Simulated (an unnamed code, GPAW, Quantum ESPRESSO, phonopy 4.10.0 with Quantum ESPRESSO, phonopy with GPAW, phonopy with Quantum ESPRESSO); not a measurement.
# NaIr (Pm-3m): modes at Γ in several programs

Aim: the zone-centre modes of NaIr (Pm-3m) from the forces on displaced atoms, in more than one program.

Program: Quantum ESPRESSO 7.5. Level of theory: DFT LDA, scalar-relativistic, plane waves, JTH PAW pseudopotentials (first level). Results are calculated unless marked as measured.

The structure was built from a prototype and need not be the compound's stable phase.

## 1. Starting point

It takes space group Pm-3m (No. 221, cubic). Conventional cell: a = 3.653 Å, b = 3.653 Å, c = 3.653 Å, α = 90.00°, β = 90.00°, γ = 90.00°. Ir has 8 Na at 3.16 Å nearest. Nearest to Na lie 8 Ir at 3.16 Å. Farther neighbours are not listed.

## 2. A first look

A cheap run with smearing and empty bands tells whether the crystal has a gap, which sets the smearing width and the k meshes later on.

This step: DFT LDA, scalar-relativistic, plane waves, PAW; PAW set soft_1 (unnamed code).

input.yaml

```yaml
crystal:
  lattice:
    - [3.65269707, 0.0, 0.0]
    - [0.0, 3.65269707, 0.0]
    - [0.0, 0.0, 3.65269707]
  atoms:
    - { symbol: Ir, position: [0.0, 0.0, 0.0] }
    - { symbol: Na, position: [0.5, 0.5, 0.5] }
kpoints:
  mp_grid: { grid: [6, 6, 6] }
hamiltonian:
  xc: lda
  pseudopotentials: { kind: paw, paw: { folder: soft_1 }, xc_functional: pbe }
scf:
  occupations: { method: gaussian, width: 0.1 }
output:
  forces: true
  stress: true
  eigenvalues: true
```

On the command line:

```sh
> dft run input.yaml --threads 4 --pin off --max-ram 9216MiB --backend cpu --events-out ev --progress --plain --runs-dir out
```

Numbers of over 12 decimals in the logs are rounded to 6 here.

Log:

```text
Engine: dft, aarch64-unknown-linux-gnu
Pseudopotentials: kind: paw
Pseudopotential: Ir, paw, valence charge 17, recommended cutoff 420 eV (normal), soft_1/Ir.paw
Pseudopotential: Na, paw, valence charge 9, recommended cutoff 420 eV (normal), soft_1/Na.paw
Functional definition: SPW92
  exchange = slater_x
  correlation = pw_c
Crystal: 2 atoms, lattice volume = 48.735 Å³
Basis set: ecut = 420 eV, 949 PW (Γ)
Bands: 17, of which v1, the nominal top of the filled ones, is band 13 counted from 1 (12 counted from 0)
Symmetry: 48 space group operations
Space group: Pm-3m (ITA 221), of the structure as read, at distance tolerance 3.7e-5 Å
k-points: 20 of 216
Non-local potential: Ir, projectors of the file, l = 0: 3, l = 1: 2, l = 2: 2, l = 3: 1
Non-local potential: Na, projectors of the file, l = 0: 3, l = 1: 2, l = 2: 1
PAW form: soft (Blöchl's): semilocal exchange-correlation on the pseudo side does not see the compensation charge
[...]
E_ewald      = -2552.950888
  E_core_change = 0.552573  (= ΣΔE_core)
  E_smearing   = -0.041250  (= −TS)
  E_closure    = 0.000000  (closes the sum)
  Σ components = -13127.336253   (vs F -13127.336253, Δ=0.00e0)
--- Forces (eV/Å), atoms counted from 1 ---
  atom   1  Ir    -0.00000000     0.00000000     0.00000000
  atom   2  Na     0.00000000     0.00000000     0.00000000
  max |Σ_I F_I| component: 2.26e-29 eV/Å
--- Stress (GPa, compression-positive) ---
      -14.515384       0.000000       0.000000
        0.000000     -14.515384       0.000000
        0.000000       0.000000     -14.515384
  P = ⅓ Tr σ = -14.5154 GPa (-145.154 kbar)
--- Band table (eV; the first three rows and the last of 20) ---
  k-point 0: bands = [... 9 lower, 4.9992, 4.9992, 6.4701, 6.4701, 6.4701, 14.1214, 14.1214, 14.1214]
  k-point 1: bands = [... 9 lower, 5.0475, 5.1640, 6.3343, 6.3343, 6.4853, 11.9329, 14.5368, 14.5368]
  k-point 2: bands = [... 9 lower, 5.1474, 5.6680, 6.0855, 6.0855, 6.5157, 9.1432, 15.4941, 15.4941]
  k-point 19: bands = [... 9 lower, 5.1618, 5.1618, 6.9624, 6.9624, 9.8436, 10.6756, 10.6756, 10.6756]
[key lines of the parts left out:]
SCF converged after 8 iterations
Free energy (F): -13127.336253 eV
Fermi energy:    6.329131 eV
```

It took 0.52 s on 4 threads of Arm Neoverse V1, shared host; peak memory 0.28 GiB; 1.4 s of CPU time.

Numbers from this step:

* pressure: -14.52 GPa
* volume per atom: 24.37 Å³
* gap on the k-mesh: 0 eV

No gap opens on this mesh, so smearing is kept; the start stands at -15 GPa.

## 3. The level's own cell, Quantum ESPRESSO LDA

A level has its own equilibrium cell, which is sought here; levels that aren't relaxed below take the first one's cell. Plane waves with JTH PAW potentials: the basis doesn't move with the atoms and converges with the cutoff.

This step: DFT LDA, scalar-relativistic, plane waves, JTH PAW pseudopotentials (Quantum ESPRESSO 7.5).

relax.py

```python
import os
import numpy as np
from ase.io import read, write
from ase.calculators.espresso import Espresso, EspressoProfile
from ase.constraints import FixSymmetry
from ase.optimize import BFGS
from ase.filters import FrechetCellFilter

def calculator(label):
    return Espresso(profile=EspressoProfile(command='mpirun -n 4 pw.x -nk 4', pseudo_dir=os.path.abspath('pseudo')), directory=label,
                    pseudopotentials={'Ir': 'Ir.upf', 'Na': 'Na.upf'}, kpts=(12, 12, 12),
                    input_data=dict(ecutwfc=68.0, ecutrho=340.0, occupations='smearing', smearing='fd', degauss=0.00735, conv_thr=1e-10,
                                    mixing_beta=0.7, electron_maxstep=200, tprnfor=True, tstress=True, disk_io='none'))

atoms = read('POSCAR')
atoms.set_constraint(FixSymmetry(atoms, symprec=1e-3))
atoms.calc = calculator('relax')
opt = BFGS(FrechetCellFilter(atoms), trajectory='relax.traj')
if not opt.run(fmax=0.002, steps=80):
    raise RuntimeError('relaxation not converged')
print('cell', atoms.cell.cellpar().round(4), 'volume per atom', round(atoms.get_volume() / len(atoms), 4))
```

POSCAR

```
Ir Na
 1.0000000000000000
     3.6526970699999999    0.0000000000000000    0.0000000000000000
     0.0000000000000000    3.6526970699999999    0.0000000000000000
     0.0000000000000000    0.0000000000000000    3.6526970699999999
 Ir  Na 
   1   1
Direct
  0.0000000000000000  0.0000000000000000  0.0000000000000000
  0.5000000000000000  0.5000000000000000  0.5000000000000000
```

On the command line:

```sh
> python relax.py
```

Log:

```text
[clock times left out]
Step          Energy          fmax
BFGS:    0   -12349.884099        2.189666
BFGS:    1   -12350.085669        2.117518
BFGS:    2   -12351.066134        0.914851
BFGS:    3   -12351.020651        1.362805
BFGS:    4   -12351.169196        0.185795
BFGS:    5   -12351.172556        0.031357
BFGS:    6   -12351.172613        0.000962
cell [ 3.1352  3.1352  3.1352 90.     90.     90.    ] volume per atom 15.4091
```

The steps of the relaxation:

| step | energy less that of the first step (eV) | volume (Å³) |
| --- | --- | --- |
| 1 | 0.0000 | 48.73 |
| 2 | -0.2016 | 46.50 |
| 3 | -1.1820 | 34.45 |
| 4 | -1.1366 | 27.42 |
| 5 | -1.2851 | 31.43 |
| 6 | -1.2885 | 30.92 |
| 7 | -1.2885 | 30.82 |

| cell as run | before | after | change |
| --- | --- | --- | --- |
| a (Å) | 3.653 | 3.135 | -14.2 % |
| b (Å) | 3.653 | 3.135 | -14.2 % |
| c (Å) | 3.653 | 3.135 | -14.2 % |
| volume (Å³/atom) | 24.37 | 15.41 | -36.8 % |

Final coordinates:

```
CELL_PARAMETERS angstrom
3.13523 0.00000 0.00000
0.00000 3.13523 0.00000
0.00000 0.00000 3.13523
ATOMIC_POSITIONS crystal
Ir 0.00000 0.00000 0.00000
Na 0.50000 0.50000 0.50000
```

Numbers from this step:

```yaml
volume_per_atom: 15.41 Å³
```

The cutoff is raised for this step, since the stress converges more slowly than the forces and a low one would shrink the cell.

## 4. Forces on displaced atoms, Quantum ESPRESSO LDA (own cell)

At the zone centre all cells move alike, so single atoms of the unit cell are moved, by 0.02 Å along the few directions that symmetry leaves unlike.

forces.py

```python
import os
import numpy as np
from ase.io import read, write
from ase.calculators.espresso import Espresso, EspressoProfile
from glob import glob

def calculator(label):
    return Espresso(profile=EspressoProfile(command='mpirun -n 4 pw.x -nk 4', pseudo_dir=os.path.abspath('pseudo')), directory=label,
                    pseudopotentials={'Ir': 'Ir.upf', 'Na': 'Na.upf'}, kpts=(12, 12, 12),
                    input_data=dict(ecutwfc=50.0, ecutrho=250.0, occupations='smearing', smearing='fd', degauss=0.00735, conv_thr=1e-10,
                                    mixing_beta=0.7, electron_maxstep=200, tprnfor=True, tstress=False, disk_io='none'))

forces = []
for name in sorted(glob('POSCAR-*')):
    atoms = read(name, format='vasp')
    atoms.calc = calculator(name.replace('POSCAR', 'disp'))
    forces.append(atoms.get_forces())
    print(name, 'energy', round(atoms.get_potential_energy(), 6), 'eV  largest force', round(float(abs(forces[-1]).max()), 5), 'eV/A', flush=True)
np.save('forces.npy', np.array(forces))
```

POSCAR

```
Ir Na
 1.0000000000000000
     3.1352282999999983    0.0000000000000000    0.0000000000000000
     0.0000000000000000    3.1352282999999983    0.0000000000000000
     0.0000000000000000    0.0000000000000000    3.1352282999999983
 Ir  Na 
   1   1
Direct
  0.0000000000000000  0.0000000000000000  0.0000000000000000
  0.5000000000000000  0.5000000000000000  0.5000000000000000
```

displace.py

```python
import phonopy
from phonopy.interface.calculator import read_crystal_structure, write_supercells_with_displacements

cell, info = read_crystal_structure('POSCAR', interface_mode='vasp')
ph = phonopy.Phonopy(cell, supercell_matrix=[1, 1, 1], primitive_matrix='P')
ph.generate_displacements(distance=0.02)
write_supercells_with_displacements('vasp', ph.supercell, ph.supercells_with_displacements)
ph.save('phonopy_disp.yaml')
print(len(ph.supercells_with_displacements), 'displaced supercells of', len(ph.supercell), 'atoms')
```

On the command line:

```sh
> python displace.py
> python forces.py
```

Log:

```text
POSCAR-001 energy -12351.120326 eV  largest force 0.13211 eV/A
POSCAR-002 energy -12351.120326 eV  largest force 0.13208 eV/A
```

The largest force component is 0.13 eV/Å. The forces are taken at 50 Ry, well under the cutoff of the relaxation, so they carry a larger basis error.

## 5. Force constants by phonopy, Quantum ESPRESSO LDA (own cell)

Forces over shifts give the constants, symmetry fills in the rest, and the drift of the forces is removed so that the acoustic modes vanish at Γ.

phonons.py

```python
import numpy as np
import phonopy

ph = phonopy.load('phonopy_disp.yaml', produce_fc=False, is_nac=False)
f = np.load('forces.npy')
ph.forces = f - f.mean(axis=1, keepdims=True)
ph.produce_force_constants()
ph.symmetrize_force_constants()
ph.run_qpoints([[0, 0, 0]])
print('THz', np.round(ph.qpoints.frequencies[0], 3))
ph.set_irreps([0, 0, 0], degeneracy_tolerance=0.05)
ph.show_irreps()
```

On the command line:

```sh
> python phonons.py
```

Log:

```text
THz [-0.    -0.    -0.     8.866  8.866  8.866]

-------------------------------
  Irreducible representations
-------------------------------
q-point: [0. 0. 0.]
Point group: m-3m
Point group at q-point: m-3m

Original rotation matrices:

     1         2         3         4         5         6
 --------  --------  --------  --------  --------  --------
  1  0  0  -1  0  0   0 -1  0   0  1  0  -1  0  0   1  0  0
  0  1  0   0 -1  0   1  0  0  -1  0  0   0 -1  0   0  1  0
  0  0  1   0  0 -1   0  0  1   0  0 -1   0  0  1   0  0 -1

     7         8         9        10        11        12
 --------  --------  --------  --------  --------  --------
  0  1  0   0 -1  0   1  0  0  -1  0  0   0 -1  0   0  1  0
 -1  0  0   1  0  0   0 -1  0   0  1  0  -1  0  0   1  0  0
  0  0  1   0  0 -1   0  0 -1   0  0  1   0  0 -1   0  0  1

    13        14        15        16        17        18
 --------  --------  --------  --------  --------  --------
 -1  0  0   1  0  0   0  1  0   0 -1  0   0  0  1   0  0 -1
  0  1  0   0 -1  0   1  0  0  -1  0  0   1  0  0  -1  0  0
  0  0 -1   0  0  1   0  0 -1   0  0  1   0  1  0   0 -1  0

    19        20        21        22        23        24
 --------  --------  --------  --------  --------  --------
  0  0  1   0  0 -1   0  0  1   0  0 -1   0  0  1   0  0 -1
  0 -1  0   0  1  0  -1  0  0   1  0  0   0  1  0   0 -1  0
  1  0  0  -1  0  0   0 -1  0   0  1  0  -1  0  0   1  0  0

    25        26        27        28        29        30
 --------  --------  --------  --------  --------  --------
  0  0 -1   0  0  1   0  0 -1   0  0  1   0  0 -1   0  0  1
  1  0  0  -1  0  0   0 -1  0   0  1  0  -1  0  0   1  0  0
  0 -1  0   0  1  0  -1  0  0   1  0  0   0  1  0   0 -1  0

    31        32        33        34        35        36
 --------  --------  --------  --------  --------  --------
  0  0 -1   0  0  1   0  1  0   0 -1  0   1  0  0  -1  0  0
[...]
37        38        39        40        41        42
 --------  --------  --------  --------  --------  --------
[...]
43        44        45        46        47        48
 --------  --------  --------  --------  --------  --------
[...]
Transformation matrix:

 1.000  0.000  0.000
 0.000  1.000  0.000
 0.000  0.000  1.000

Rotation matrices after transformation matrix:

     E         i        C4        S4       C4^2       sgh
 --------  --------  --------  --------  --------  --------
[...]
C4        S4       C4^2       sgh       C2        sgd
 --------  --------  --------  --------  --------  --------
[...]
C4^2       sgh       C2        sgd       C3        S6
 --------  --------  --------  --------  --------  --------
[...]
C2        sgd       C3        S6        C4        S4
 --------  --------  --------  --------  --------  --------
[...]
C3        S6        C2        sgd       C3        S6
 --------  --------  --------  --------  --------  --------
[...]
C4        S4        C3        S6        C4        S4
 --------  --------  --------  --------  --------  --------
[...]
0  1  0   0 -1  0   0  0  1   0  0 -1   0  0  1   0  0 -1
  1  0  0  -1  0  0   1  0  0  -1  0  0   0 -1  0   0  1  0

    C3        S6        C2        sgd       C3        S6
 --------  --------  --------  --------  --------  --------
  0 -1  0   0  1  0  -1  0  0   1  0  0   0 -1  0   0  1  0
  0  0  1   0  0 -1   0  0  1   0  0 -1   0  0 -1   0  0  1
 -1  0  0   1  0  0   0  1  0   0 -1  0   1  0  0  -1  0  0

    C2        sgd       C3        S6        C4        S4
 --------  --------  --------  --------  --------  --------
 -1  0  0   1  0  0   0  1  0   0 -1  0   1  0  0  -1  0  0
  0  0 -1   0  0  1   0  0 -1   0  0  1   0  0 -1   0  0  1
  0 -1  0   0  1  0  -1  0  0   1  0  0   0  1  0   0 -1  0

Character table:

  1 (  -0.000): T1u
    ( 3,   0.0) ( 3, 180.0) ( 1,   0.0) ( 1, 180.0) ( 1, 180.0) ( 1,   0.0)
    ( 1,   0.0) ( 1, 180.0) ( 1, 180.0) ( 1,   0.0) ( 1, 180.0) ( 1,   0.0)
    ( 1, 180.0) ( 1,   0.0) ( 1, 180.0) ( 1,   0.0) ( 0,   0.0) ( 0,   0.0)
    ( 1, 180.0) ( 1,   0.0) ( 0,   0.0) ( 0,   0.0) ( 1,   0.0) ( 1, 180.0)
    ( 0,   0.0) ( 0,   0.0) ( 1, 180.0) ( 1,   0.0) ( 0,   0.0) ( 0,   0.0)
    ( 1,   0.0) ( 1, 180.0) ( 0,   0.0) ( 0,   0.0) ( 1,   0.0) ( 1, 180.0)
    ( 0,   0.0) ( 0,   0.0) ( 1, 180.0) ( 1,   0.0) ( 0,   0.0) ( 0,   0.0)
    ( 1, 180.0) ( 1,   0.0) ( 0,   0.0) ( 0,   0.0) ( 1,   0.0) ( 1, 180.0)

  4 (   8.866): T1u
    ( 3,   0.0) ( 3, 180.0) ( 1,   0.0) ( 1, 180.0) ( 1, 180.0) ( 1,   0.0)
    ( 1,   0.0) ( 1, 180.0) ( 1, 180.0) ( 1,   0.0) ( 1, 180.0) ( 1,   0.0)
    ( 1, 180.0) ( 1,   0.0) ( 1, 180.0) ( 1,   0.0) ( 0,   0.0) ( 0,   0.0)
    ( 1, 180.0) ( 1,   0.0) ( 0,   0.0) ( 0,   0.0) ( 1,   0.0) ( 1, 180.0)
    ( 0,   0.0) ( 0,   0.0) ( 1, 180.0) ( 1,   0.0) ( 0,   0.0) ( 0,   0.0)
    ( 1,   0.0) ( 1, 180.0) ( 0,   0.0) ( 0,   0.0) ( 1,   0.0) ( 1, 180.0)
    ( 0,   0.0) ( 0,   0.0) ( 1, 180.0) ( 1,   0.0) ( 0,   0.0) ( 0,   0.0)
    ( 1, 180.0) ( 1,   0.0) ( 0,   0.0) ( 0,   0.0) ( 1,   0.0) ( 1, 180.0)
```

Worked out from the results:

| Property | Result |
| --- | --- |
| highest optical zone-centre mode (no LO-TO term) | 295.8 cm⁻¹ |
| lowest optical zone-centre mode | 295.8 cm⁻¹ |

No LO-TO term; unit eigenvectors of the mass-weighted matrix. Modes at Γ, with each element's share of the kinetic energy:

| mode | frequency (cm⁻¹) | symmetry | Ir % | Na % |
| --- | --- | --- | --- | --- |
| 1 | 0.0 | T1u | 89 | 11 |
| 2 | 0.0 | T1u | 89 | 11 |
| 3 | 0.0 | T1u | 89 | 11 |
| 4 | 295.8 | T1u | 11 | 89 |
| 5 | 295.8 | T1u | 11 | 89 |
| 6 | 295.8 | T1u | 11 | 89 |

Displacements in mode 6 (295.8 cm⁻¹), the largest set to 1:
```
Ir1  0.00  0.00 -0.12
Na2  0.00  0.00  1.00
```

The lowest optical mode at Γ lies at 296 cm⁻¹.

## 6. Relaxing the cell, GPAW LDA

A level has its own equilibrium cell, which is sought here; levels that aren't relaxed below take the first one's cell. Plane waves don't move with the atoms and converge with the cutoff; the PAW setups add fixed atomic parts.

This step: DFT LDA, scalar-relativistic, plane waves, GPAW PAW setups (GPAW 26.7.0).

relax.py

```python
import os
import numpy as np
from ase.io import read, write
from gpaw import GPAW, PW, FermiDirac
from ase.constraints import FixSymmetry
from ase.optimize import BFGS
from ase.filters import FrechetCellFilter

def calculator(label):
    return GPAW(mode=PW(850), xc='LDA', kpts={'size': (14, 14, 14), 'gamma': True}, occupations=FermiDirac(0.1),
                convergence={'forces': 1e-4, 'density': 1e-7}, maxiter=200, txt=label + '.txt')

atoms = read('POSCAR')
atoms.set_constraint(FixSymmetry(atoms, symprec=1e-3))
atoms.calc = calculator('relax')
opt = BFGS(FrechetCellFilter(atoms), trajectory='relax.traj')
if not opt.run(fmax=0.002, steps=80):
    raise RuntimeError('relaxation not converged')
print('cell', atoms.cell.cellpar().round(4), 'volume per atom', round(atoms.get_volume() / len(atoms), 4))
```

POSCAR is that of step 4.

On the command line:

```sh
> mpirun -n 4 gpaw python relax.py
```

Log:

```text
[clock times left out]
Step          Energy          fmax
BFGS:    0       -9.908507        0.013144
BFGS:    1       -9.908513        0.010441
BFGS:    2       -9.908525        0.000019
cell [ 3.1338  3.1338  3.1338 90.     90.     90.    ] volume per atom 15.388
cell [ 3.1338  3.1338  3.1338 90.     90.     90.    ] volume per atom 15.388
cell [ 3.1338  3.1338  3.1338 90.     90.     90.    ] volume per atom 15.388
cell [ 3.1338  3.1338  3.1338 90.     90.     90.    ] volume per atom 15.388
```

Little changed from the start: no atom moved by 0.005 Å and no cell edge by 0.1 %.

Worked out from the results:

| Property | Result |
| --- | --- |
| volume per atom | 15.39 Å³ |

Its volume is 0.1 % below that of the first level. The cutoff is raised for this step, since the stress converges more slowly than the forces and a low one would shrink the cell.

## 7. Forces on displaced atoms, GPAW LDA (own cell)

forces.py

```python
import os
import numpy as np
from ase.io import read, write
from gpaw import GPAW, PW, FermiDirac
from glob import glob
from ase.parallel import parprint, world

def calculator(label):
    return GPAW(mode=PW(650), xc='LDA', kpts={'size': (14, 14, 14), 'gamma': True}, occupations=FermiDirac(0.1),
                convergence={'forces': 1e-4, 'density': 1e-7}, maxiter=200, txt=label + '.txt')

forces = []
for name in sorted(glob('POSCAR-*')):
    atoms = read(name, format='vasp')
    atoms.calc = calculator(name.replace('POSCAR', 'disp'))
    forces.append(atoms.get_forces())
    parprint(name, 'energy', round(atoms.get_potential_energy(), 6), 'eV  largest force', round(float(abs(forces[-1]).max()), 5), 'eV/A', flush=True)
if world.rank == 0:
    np.save('forces.npy', np.array(forces))
```

POSCAR

```
Ir Na
 1.0000000000000000
     3.1337971999999992    0.0000000000000000    0.0000000000000000
     0.0000000000000000    3.1337971999999992    0.0000000000000000
     0.0000000000000000    0.0000000000000000    3.1337971999999992
 Ir  Na 
   1   1
Direct
  0.0000000000000000  0.0000000000000000  0.0000000000000000
  0.5000000000000000  0.5000000000000000  0.5000000000000000
```

displace.py is that of step 4.

On the command line:

```sh
> python displace.py
> mpirun -n 4 gpaw python forces.py
```

Log:

```text
POSCAR-001 energy -9.859998 eV  largest force 0.12927 eV/A
POSCAR-002 energy -9.859998 eV  largest force 0.12927 eV/A
```

Numbers from this step:

* net force left over, by displaced cell: 0, 0 eV/Å

The largest force component is 0.13 eV/Å. The forces are taken at 650 eV, well under the cutoff of the relaxation, so they carry a larger basis error.

(Part 1 of 2 ends here.)

[Host names and launcher messages were left out of these logs when they were recorded.]

[Logs are printed without paths, hosts, clocks, repeated set-up lines and the standing remarks that a program may print on its own settings, such as how far it seeks lower states.]

[Hosts, paths, dates, database ids (printed as entryN), source tags and the programs' standing remarks are cut or masked in the printed files.]
